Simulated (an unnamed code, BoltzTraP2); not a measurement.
# Carriers in Lu2PN (invented, CuAu-ordered zincblende type), part 2 of 3

Aim: where do the bands of Lu2PN (invented, CuAu-ordered zincblende type) have their extrema, how heavy are electrons and holes, and what Seebeck coefficient follows?

unnamed code; DFT PBE, scalar-relativistic, plane waves, PAW.

So far, gap on the ground-state mesh (eV): step 2 (a first look on a coarse mesh) 0.957; step 3 (relaxing cell and atoms) 0.314.

## Step 4: Relaxing the structure

Band edges move by tens of meV for each per cent of volume, so cell and ions are relaxed before anything is read from the bands.

input.yaml reads:

```yaml
crystal:
  lattice:
    - [3.9744813403, 0.0, 0.0]
    - [0.0, 3.9744813403, 0.0]
    - [0.0, 0.0, 5.6036705291]
  atoms:
    - { symbol: "N", position: [0.0, 0.0, 0.0] }
    - { symbol: P, position: [0.5, 0.5, 0.5] }
    - { symbol: Lu, position: [0.0, 0.5, 0.1970110972] }
    - { symbol: Lu, position: [0.5, 0.0, 0.8029889028] }
kpoints:
  mp_grid: { grid: [10, 10, 6] }
hamiltonian:
  xc: pbe
scf:
  occupations: { method: gaussian, width: 0.02 }
output:
  forces: true
  stress: true
  eigenvalues: true
  write_density: true
  write_potential: true
  elf: true
  volumetric_format: npy
relax:
  adjacent_minimum: "off"
  f_tol: 0.005
  max_steps: 80
  cell: { stress_tol: 0.05 }
```

Started as:

```console
dft run input.yaml --threads 2 --pin off --max-ram 5120MiB --backend cpu --events-out ev --progress --plain --runs-dir out
```

Numbers of over 12 decimals in the logs are rounded to 6 here.

Output:

```text
[...]
Crystal: 4 atoms, lattice volume = 88.518 Å³
Basis set: ecut = 420 eV, 1723 PW (Γ), exchange–correlation on 54×54×80 points (8 copies of the dense FFT grid, shifted against one another)
Bands: 36, of which v1, the nominal top of the filled ones, is band 30 counted from 1 (29 counted from 0)
Symmetry: 8 space group operations
[...]
k-points: 84 of 600 (time reversal used)
[...]
SCF iter   1: F=—  HF=-30609.275708 eV  |F-HF|=—  |Δ(HF+E_count)|=         —  Δρ=4.57e-3  dr2=2.65e-2  ethr=1.77e-3  ⟨swp⟩=7.3  Hψ=14875  notcnv=0  defer=1
[...]
SCF iter  10: F=-30609.263339 eV  HF=-30609.263339 eV  |F-HF|=3.03e-9  |Δ(HF+E_count)|=   1.11e-7  Δρ=3.96e-6  dr2=1.22e-8  ethr=1.67e-10  ⟨swp⟩=18.6  Hψ=32426  notcnv=0
SCF 1 converged in 10 iterations: F = -30609.263339 eV  dr2 = 1.22e-8
[...]
relax step   1: F+E_penalty+E_count = -30609.26333943 eV  Δ(F+E_penalty+E_count) = +0.000e0 eV  max|allowed force component| = 5.972e-2 eV/Å  Δτ_max = 0.0000 Å  P = -0.181 GPa  Ω = 88.518 Å³  (10 SCF iters, dr2 threshold 1.00e-7 eV, accepted)
Crystal: 4 atoms, lattice volume = 88.262 Å³
[...]
SCF iter   6: F=-30609.264050 eV  HF=-30609.264049 eV  |F-HF|=3.38e-8  |Δ(HF+E_count)|=   5.77e-7  Δρ=1.41e-5  dr2=2.11e-7  ethr=3.72e-10  ⟨swp⟩=13.5  Hψ=36681  notcnv=0
SCF 2 converged in 6 iterations: F = -30609.264050 eV  dr2 = 2.11e-7
relax step   2: F+E_penalty+E_count = -30609.26404950 eV  Δ(F+E_penalty+E_count) = -7.101e-4 eV  max|allowed force component| = 4.529e-2 eV/Å  Δτ_max = 0.0088 Å  P = +0.039 GPa  Ω = 88.262 Å³  energy of the carried Pulay correction = +2.463e-4 eV  (6 SCF iters, dr2 threshold 2.23e-7 eV, accepted)
Crystal: 4 atoms, lattice volume = 88.274 Å³
[...]
SCF iter   6: F=-30609.264329 eV  HF=-30609.264329 eV  |F-HF|=3.60e-8  |Δ(HF+E_count)|=   1.33e-7  Δρ=4.75e-6  dr2=2.44e-8  ethr=2.14e-10  ⟨swp⟩=12.8  Hψ=32771  notcnv=0
SCF 3 converged in 6 iterations: F = -30609.264329 eV  dr2 = 2.44e-8
  Residual-converged pass: ⟨swp⟩=1.0  Hψ=3369  notcnv=0  max |occ|·‖R‖ = 7.0e-9 eV (tolerance 1.0e-8 eV)  dr2=2.44e-8  dr2_onsite=4.37e-8  max |Δocc| = 2.1e-41
relax step   3: F+E_penalty+E_count = -30609.26432865 eV  Δ(F+E_penalty+E_count) = -2.791e-4 eV  max|allowed force component| = 6.853e-3 eV/Å  Δτ_max = 0.0014 Å  P = +0.026 GPa  Ω = 88.274 Å³  energy of the carried Pulay correction = +2.344e-4 eV  (6 SCF iters, dr2 threshold 1.28e-7 eV, accepted)
[...]
relax step   4: F+E_penalty+E_count = -30609.26445847 eV  Δ(F+E_penalty+E_count) = -1.298e-4 eV  max|allowed force component| = 6.961e-3 eV/Å  Δτ_max = 0.0010 Å  P = +0.013 GPa  Ω = 88.275 Å³  energy of the carried Pulay correction = +2.339e-4 eV  (8 SCF iters, dr2 threshold 1.17e-8 eV, accepted)
[...]
relax step   5: F+E_penalty+E_count = -30609.26447256 eV  Δ(F+E_penalty+E_count) = -1.408e-5 eV  max|allowed force component| = 1.727e-4 eV/Å  Δτ_max = 0.0013 Å  P = +0.001 GPa  Ω = 88.279 Å³  energy of the carried Pulay correction = +2.293e-4 eV  (8 SCF iters, dr2 threshold 3.03e-9 eV, accepted)
[...]
SCF iter   1: F=—  HF=-30609.264306 eV  |F-HF|=—  |Δ(HF+E_count)|=         —  Δρ=4.76e-5  dr2=9.98e-8  ethr=1.32e-6  ⟨swp⟩=4.1  Hψ=25990  notcnv=0
eigensolver tolerance schedule: the retry pair's looser diagonalisation over-reported the residual by 7945.95 of it (diagonalisation noise at an unbounded share of the residual, at the tolerance the schedule requests for it); recorded, not acted on — ethr = c·dr2/N_el stays at c = 1.0e-1
[...]
SCF iter   2: F=—  HF=-30609.264302 eV  |F-HF|=—  |Δ(HF+E_count)|=   4.35e-6  Δρ=2.46e-5  dr2=3.45e-8  ethr=1.66e-10  ⟨swp⟩=4.6  Hψ=10041  notcnv=0
[...]
SCF iter   6: F=-30609.264308 eV  HF=-30609.264308 eV  |F-HF|=7.28e-12  |Δ(HF+E_count)|=  9.46e-11  Δρ=1.69e-7  dr2=1.32e-11  ethr=1.00e-12  ⟨swp⟩=8.9  Hψ=21987  notcnv=0
SCF 6 converged in 6 iterations: F = -30609.264308 eV  dr2 = 1.32e-11
relax step   6: F+E_penalty+E_count = -30609.26430774 eV  Δ(F+E_penalty+E_count) = +1.648e-4 eV  max|allowed force component| = 2.596e-4 eV/Å  Δτ_max = 0.0000 Å  P = -0.002 GPa  Ω = 88.279 Å³  stress off target by 2.09e-2 GPa  SCF on the basis re-selected at this cell (its energy is not comparable with the rows above)  (6 SCF iters)
[...]
SCF converged after 6 iterations
Free energy (F): -30609.264308 eV
[...]
Internal energy: -30609.264308 eV  (E = F + TS)
E sigma→0 (E₀):  -30609.264308 eV
Fermi energy:    9.957358 eV
[...]
--- Forces (eV/Å), atoms counted from 1 ---
  atom   1  N      0.00000000     0.00000000    -0.00000000
  atom   2  P     -0.00000000     0.00000000    -0.00000000
  atom   3  Lu    -0.00000000     0.00000000    -0.00025963
  atom   4  Lu    -0.00000000     0.00000000     0.00025963
  max |Σ_I F_I| component: 4.58e-16 eV/Å
--- Stress (GPa, compression-positive) ---
        0.007456       0.000000       0.000000
        0.000000       0.007456       0.000000
        0.000000       0.000000      -0.020909
  P = ⅓ Tr σ = -0.0020 GPa (-0.020 kbar)
--- Band table (eV; the first three rows and the last of 84) ---
  k-point 0: bands = [... 26 lower, 8.1689, 8.3863, 9.7417, 9.7417, 10.1360, 12.8317, 13.4454, 13.9413, ... 2 higher]
  k-point 1: bands = [... 26 lower, 8.1904, 8.1904, 9.6664, 9.6664, 10.6054, 13.0337, 13.7449, 14.0100, ... 2 higher]
  k-point 2: bands = [... 26 lower, 8.2390, 8.2390, 9.5167, 9.5167, 11.2901, 13.5190, 14.1794, 14.2484, ... 2 higher]
  k-point 83: bands = [... 26 lower, 8.3260, 8.3260, 9.0728, 9.4149, 10.8387, 12.1255, 12.9891, 12.9891, ... 2 higher]
--- Relaxed structure (5 steps of the walk, 5 accepted, 1 SCFs on fresh bases) ---
[...]
cell:  # Å, volume = 88.2793 Å³
    - [3.988517, 0.0, 0]
    - [0.0, 3.988517, 0.0]
    - [0, 0.0, 5.549272]
  atoms:
    - { symbol: N, position: [0, 0.0, 0.0] }
    - { symbol: P, position: [0.5, 0.5, 0.5] }
    - { symbol: Lu, position: [0, 0.5, 0.195279] }
    - { symbol: Lu, position: [0.5, 0.0, 0.804721] }
```

Run time: 2.2 min. Hardware: 2 threads of Arm Neoverse V2, shared host; peak memory 0.49 GiB; 4.3 min of CPU time.

Step by step:

```csv
step,energy less that of the first step (eV),largest force component (eV/Å),pressure (GPa),volume (Å³)
1,0.0000,0.0597,-0.18,88.52
2,-0.0007,0.0453,0.04,88.26
3,-0.0010,0.0069,0.03,88.27
4,-0.0011,0.0070,0.01,88.27
5,-0.0011,0.0002,0.00,88.28
6*,-0.0010,0.0003,0.00,88.28
```

Relaxation steps marked * repeat the geometry before them on a plane-wave basis chosen anew for their cell, so energy and pressure can jump there.

The run keeps the 8 symmetry operations that it works with, so distortions that break them were not tested.

```csv
"conventional cell, symmetrised",before,after,change
a (Å),3.974,3.989,+0.4 %
b (Å),3.974,3.989,+0.4 %
c (Å),5.604,5.549,-1.0 %
volume (Å³/atom),22.13,22.07,-0.3 %
```

The relaxed structure:

```
N P Lu
1.0
     3.98852    0.00000    0.00000
     0.00000    3.98852    0.00000
     0.00000    0.00000    5.54927
N P Lu
1 1 2
Direct
  0.00000 0.00000 0.00000
  0.50000 0.50000 0.50000
  0.00000 0.50000 0.19528
  0.50000 0.00000 0.80472
```

This step gave:

```yaml
free_energy: -30609.2643 eV
pressure: -0.001999 GPa
energy_per_atom: -7652.3161 eV
volume_per_atom: 22.07 Å³
gap_on_the_ground_state_mesh: 0.3580 eV
direct_gap_on_the_ground_state_mesh: 0.3943 eV
```

ELF in the ac plane at fractional y = 0.000, with atoms of N and Lu within 0.2 Å of it. It is the smooth field of the valence electrons, not physical close to the nuclei.

Values, 19 rows by 14 columns, each cell a mean:
```
0.38 0.64 0.78 0.52 0.19 0.30 0.52 0.60 0.47 0.23 0.25 0.64 0.78 0.57
0.77 0.81 0.71 0.32 0.26 0.62 0.80 0.84 0.78 0.49 0.21 0.43 0.78 0.80
0.81 0.75 0.44 0.19 0.48 0.82 0.85 0.84 0.85 0.74 0.36 0.22 0.57 0.77
0.67 0.54 0.22 0.19 0.60 0.86 0.84 0.81 0.86 0.81 0.47 0.15 0.32 0.59
0.39 0.25 0.09 0.17 0.56 0.84 0.87 0.86 0.87 0.78 0.44 0.12 0.13 0.30
0.16 0.10 0.05 0.10 0.36 0.67 0.79 0.81 0.77 0.58 0.26 0.07 0.05 0.12
0.05 0.04 0.03 0.04 0.11 0.26 0.38 0.41 0.35 0.20 0.08 0.03 0.03 0.04
0.03 0.03 0.03 0.03 0.04 0.06 0.08 0.09 0.08 0.05 0.04 0.03 0.03 0.03
0.03 0.03 0.04 0.05 0.06 0.06 0.06 0.06 0.06 0.06 0.06 0.05 0.04 0.03
0.03 0.04 0.05 0.07 0.08 0.09 0.09 0.09 0.09 0.09 0.08 0.06 0.05 0.03
0.03 0.03 0.05 0.06 0.08 0.09 0.09 0.09 0.09 0.08 0.07 0.06 0.04 0.03
0.04 0.04 0.05 0.05 0.06 0.07 0.07 0.07 0.07 0.06 0.06 0.05 0.04 0.04
0.11 0.09 0.07 0.05 0.05 0.05 0.05 0.05 0.05 0.05 0.05 0.06 0.08 0.10
0.32 0.28 0.19 0.11 0.07 0.05 0.04 0.04 0.04 0.05 0.08 0.13 0.23 0.30
0.59 0.55 0.43 0.28 0.15 0.07 0.04 0.04 0.05 0.09 0.18 0.32 0.48 0.57
0.78 0.76 0.67 0.53 0.33 0.14 0.06 0.05 0.07 0.19 0.39 0.58 0.71 0.77
0.82 0.82 0.78 0.67 0.46 0.19 0.07 0.04 0.08 0.27 0.53 0.70 0.80 0.82
0.51 0.69 0.81 0.73 0.45 0.14 0.05 0.04 0.06 0.22 0.55 0.77 0.79 0.64
0.12 0.49 0.79 0.70 0.33 0.10 0.11 0.14 0.10 0.14 0.44 0.76 0.75 0.37
```
Columns run along a (4.0 Å), rows up along c (5.5 Å). Atoms in or near the plane, at fractional coordinates: N at (0.00, 0.00), Lu at (0.50, 0.80).

Electrostatic potential energy in the ac plane at fractional y = 0.000, with atoms of N and Lu within 0.2 Å of it. With pseudopotentials it is smooth inside the atoms' cores, unlike the true potential.

Ten even steps from '0' (-61 eV) to '9' (15 eV), each cell a mean:
```
13798755678862
56887421257886
99985100026899
99985100026899
99986200036899
99987422357999
99998766788999
99999888899999
99999999999999
99999999999999
99999999999999
99999999999999
99999999999999
99999999999999
99999999999999
99999999999999
78999999999997
24799999999963
02699888899851
```
Columns run along a (4.0 Å; values clipped at the 3rd and 97th percentile), rows up along c (5.5 Å). Atoms in or near the plane, at fractional coordinates: N at (0.00, 0.00), Lu at (0.50, 0.80).

Valence density in the ac plane at fractional y = 0.000, with atoms of N and Lu within 0.2 Å of it. It is the smooth field of the valence electrons, not physical close to the nuclei.

Ten steps, logarithmic in the rise over the least value, from '_' (0 e/Å³) to '@' (42 e/Å³), each cell a mean:
```
====--....::------....::--==
----::..::==****++--....::--
::......--**%%@@%%++::......
..____..--##@@@@%%**::..____
______..--**%%%%##++::______
________..--++**++--..______
__________..::::::..________
____________________________
____________________________
____________________________
____________________________
____________________________
____________________________
____________________________
____________________________
......__________________....
--::....______________..::::
====::..______________..--==
====--....__________..::--==
```
Columns run along a (4.0 Å), rows up along c (5.5 Å). Atoms in or near the plane, at fractional coordinates: N at (0.00, 0.00), Lu at (0.50, 0.80).

## Step 5: Tighter thresholds

The runs that follow take small differences, which need a base closer to rest than an ordinary relaxation gives.

input.yaml reads:

```yaml
crystal:
  lattice:
    - [3.988516719, 0.0, 0.0]
    - [0.0, 3.988516719, 0.0]
    - [0.0, 0.0, 5.5492721421]
  atoms:
    - { symbol: "N", position: [0.0, 0.0, 0.0] }
    - { symbol: P, position: [0.5, 0.5, 0.5] }
    - { symbol: Lu, position: [0.0, 0.5, 0.1952788723] }
    - { symbol: Lu, position: [0.5, 0.0, 0.8047211277] }
kpoints:
  mp_grid: { grid: [10, 10, 6] }
hamiltonian:
  xc: pbe
scf:
  occupations: { method: fixed }
output:
  forces: true
  stress: true
  eigenvalues: true
relax:
  adjacent_minimum: "off"
  f_tol: 0.001
  max_steps: 60
  cell: { stress_tol: 0.01 }
```

Output:

```text
[...]
Crystal: 4 atoms, lattice volume = 88.279 Å³
Basis set: ecut = 420 eV, 1723 PW (Γ), exchange–correlation on 54×54×80 points (8 copies of the dense FFT grid, shifted against one another)
Bands: 36, of which v1, the nominal top of the filled ones, is band 30 counted from 1 (29 counted from 0)
Symmetry: 8 space group operations
[...]
k-points: 84 of 600 (time reversal used)
[...]
--- Relaxed structure (5 steps of the walk, 5 accepted, 1 SCFs on fresh bases) ---
[...]
cell:  # Å, volume = 88.2704 Å³
    - [3.991100, 0, 0]
    - [0, 3.991100, 0.0]
    - [0, 0.0, 5.541531]
  atoms:
    - { symbol: N, position: [0, 0, 0] }
    - { symbol: P, position: [0.500000, 0.500000, 0.500000] }
    - { symbol: Lu, position: [0, 0.500000, 0.195122] }
    - { symbol: Lu, position: [0.500000, 0, 0.804878] }
[key lines of the parts left out:]
SCF converged after 8 iterations
Free energy (F): -30609.264335 eV
Fermi energy:    9.773144 eV
P = ⅓ Tr σ = -0.0007 GPa (-0.007 kbar)
```

Wall time 1.8 min (2 threads); peak memory 0.48 GiB; 3.6 min of CPU time.

Relaxation path:

```csv
step,energy less that of the first step (eV),largest force component (eV/Å),pressure (GPa),volume (Å³)
1,0.0000,0.0005,0.00,88.28
2,0.0000,0.0006,0.00,88.27
3,0.0000,0.0014,0.00,88.27
4,0.0000,0.0014,0.00,88.27
5,0.0000,0.0001,0.00,88.27
6*,0.0000,0.0001,0.00,88.27
```

Relaxation steps marked * repeat the geometry before them on a plane-wave basis chosen anew for their cell, so energy and pressure can jump there.

Forces are held to the 8 operations that the run works with; a distortion that breaks them can't arise in this run.

```csv
"conventional cell, symmetrised",before,after,change
a (Å),3.989,3.991,+0.1 %
b (Å),3.989,3.991,+0.1 %
c (Å),5.549,5.542,-0.1 %
volume (Å³/atom),22.07,22.07,-0.0 %
```

The relaxed structure:

```cif
data_structure
_symmetry_space_group_name_H-M 'P 1'
_symmetry_Int_Tables_number 1
_cell_length_a 3.9911
_cell_length_b 3.9911
_cell_length_c 5.5415
_cell_angle_alpha 90.000
_cell_angle_beta 90.000
_cell_angle_gamma 90.000
_cell_volume 88.27
loop_
_atom_site_label
_atom_site_type_symbol
_atom_site_fract_x
_atom_site_fract_y
_atom_site_fract_z
_atom_site_occupancy
N1 N 0.00000 0.00000 0.00000 1
P2 P 0.50000 0.50000 0.50000 1
Lu3 Lu 0.00000 0.50000 0.19512 1
Lu4 Lu 0.50000 0.00000 0.80488 1
```

This step gave:

| Item | Value |
| --- | --- |
| pressure | -7.05e-4 GPa |
| gap on the ground-state mesh | 0.3682 eV |
| direct gap on the ground-state mesh | 0.4045 eV |

## Step 6: Bands over the whole zone

A mesh of 14×14×10 points at fixed density shows where the extrema lie and feeds the interpolation.

input.yaml reads:

```yaml
crystal:
  lattice:
    - [3.9910995281, 0.0, 0.0]
    - [0.0, 3.9910995281, 0.0]
    - [0.0, 0.0, 5.5415306974]
  atoms:
    - { symbol: "N", position: [0.0, 0.0, 0.0] }
    - { symbol: P, position: [0.5, 0.5, 0.5] }
    - { symbol: Lu, position: [0.0, 0.5, 0.1951219788] }
    - { symbol: Lu, position: [0.5, 0.0, 0.8048780212] }
kpoints:
  mp_grid: { grid: [10, 10, 6] }
  band_path:
    path:
      - [[0.0, 0.0, 0.0], [0.0, 0.5, 0.0], [0.5, 0.5, 0.0], [0.0, 0.0, 0.0], [0.0, 0.0, 0.5], [0.0, 0.5, 0.5], [0.5, 0.5, 0.5], [0.0, 0.0, 0.5]]
      - [[0.0, 0.5, 0.0], [0.0, 0.5, 0.5]]
      - [[0.5, 0.5, 0.0], [0.5, 0.5, 0.5]]
    npoints: 8
hamiltonian:
  xc: pbe
scf:
  occupations: { method: gaussian, width: 0.01 }
  n_extra_bands: 10
output:
  eigenvalues: true
  boltztrap: { nscf_kmesh: [14, 14, 10] }
checkpoint:
  read: start.run
  write: ck
  compress: false
  write_wavefunctions: false
  write_every: 100000
```

Output:

```text
Warning: checkpoint.read: basis.xc_grid differs: saved 2, current 1 (points along each axis for each point of the dense box; where the key is left out runs that use forces, runs that use the stress, dielectric runs by a finite field, finite-displacement phonons, runs of phonons.displacement_patterns under a GGA or a meta-GGA, phonons by method: dfpt, dielectric runs by the response, runs on support functions, runs on [...]
[...]
Crystal: 4 atoms, lattice volume = 88.270 Å³
Basis set: ecut = 420 eV, 1723 PW (Γ)
Bands: 40, of which v1, the nominal top of the filled ones, is band 30 counted from 1 (29 counted from 0)
Symmetry: 8 space group operations
[...]
k-points: 84 of 600 (time reversal used)
[...]
SCF iter   3: F=-30609.264337 eV  HF=-30609.264337 eV  |F-HF|=7.97e-10  |Δ(HF+E_count)|=   1.51e-9  Δρ=1.70e-6  dr2=1.18e-9  ethr=8.69e-12  ⟨swp⟩=1.4  Hψ=8738  notcnv=0
SCF 1 converged in 3 iterations: F = -30609.264337 eV  dr2 = 1.18e-9
[...]
NSCF: frozen V_eff on 75 k-points
[...]
SCF converged after 3 iterations
Free energy (F): -30609.264337 eV
[...]
Internal energy: -30609.264337 eV  (E = F + TS)
E sigma→0 (E₀):  -30609.264337 eV
Fermi energy:    9.957334 eV
[...]
--- Band table (eV; the first three rows and the last of 84) ---
  k-point 0: bands = [... 26 lower, 8.1727, 8.3910, 9.7368, 9.7368, 10.1413, 12.8305, 13.4472, 13.9312, ... 6 higher]
  k-point 1: bands = [... 26 lower, 8.1941, 8.1941, 9.6614, 9.6614, 10.6121, 13.0344, 13.7467, 14.0001, ... 6 higher]
  k-point 2: bands = [... 26 lower, 8.2425, 8.2425, 9.5115, 9.5115, 11.2975, 13.5263, 14.1702, 14.2555, ... 6 higher]
  k-point 83: bands = [... 26 lower, 8.3276, 8.3276, 9.0729, 9.4155, 10.8426, 12.1350, 12.9854, 12.9854, ... 6 higher]
```

Wall time 55 s (2 threads); peak memory 0.59 GiB.

Electronic bands along the path, in eV, zero at the Fermi level of the run; v1 is the highest filled band, c1 the lowest empty one:

```csv
point,v4,v3,v2,v1,c1,c2,c3,c4
Γ,-1.78,-1.57,-0.22,-0.22,0.18,2.87,3.49,3.97
halfway,-1.80,-1.51,-1.31,-0.23,0.75,3.11,3.63,4.16
X,-1.84,-1.78,-1.51,-0.18,2.10,2.65,3.73,3.76
halfway,-1.51,-1.39,-0.78,-0.51,1.07,2.49,3.56,4.21
M,-0.99,-0.75,-0.75,-0.35,0.83,1.78,3.83,3.83
halfway,-2.17,-1.25,-0.81,-0.67,0.63,2.71,3.71,4.51
Γ,-1.78,-1.57,-0.22,-0.22,0.18,2.87,3.49,3.97
halfway,-1.74,-1.74,-0.37,-0.37,1.02,3.34,4.07,4.12
Z,-1.69,-1.69,-0.52,-0.52,1.68,3.47,4.33,4.78
halfway,-1.79,-1.54,-1.15,-0.54,2.48,3.31,4.28,4.39
R,-1.91,-1.28,-1.14,-0.56,2.67,3.43,3.61,4.26
halfway,-2.13,-1.24,-1.14,-0.80,1.69,3.18,3.42,3.49
A,-1.63,-1.63,-0.88,-0.54,0.89,2.18,3.03,3.03
halfway,-1.81,-1.50,-1.26,-0.85,2.42,3.22,3.49,4.08
Z,-1.69,-1.69,-0.52,-0.52,1.68,3.47,4.33,4.78
jump to X,-1.84,-1.78,-1.51,-0.18,2.10,2.65,3.73,3.76
halfway,-1.87,-1.49,-1.33,-0.39,2.36,3.31,3.65,3.69
R,-1.91,-1.28,-1.14,-0.56,2.67,3.43,3.61,4.26
jump to M,-0.99,-0.75,-0.75,-0.35,0.83,1.78,3.83,3.83
halfway,-1.09,-1.09,-0.94,-0.45,0.86,1.98,3.34,3.34
A,-1.63,-1.63,-0.88,-0.54,0.89,2.18,3.03,3.03
```

On this path the gap is indirect, 0.37 eV, with the valence top at X and the conduction bottom at Γ. The least direct gap is 0.40 eV.

[end of part 2 of 3]

[Launcher and loader lines and one remark on files are left out of these logs.]

[Logs are printed without paths, hosts, clocks, repeated set-up lines and the standing remarks that a program may print on its own settings, such as how far it seeks lower states.]

[Hosts, paths, dates, database ids (printed as entryN), source tags and the programs' standing remarks are cut or masked in the printed files.]
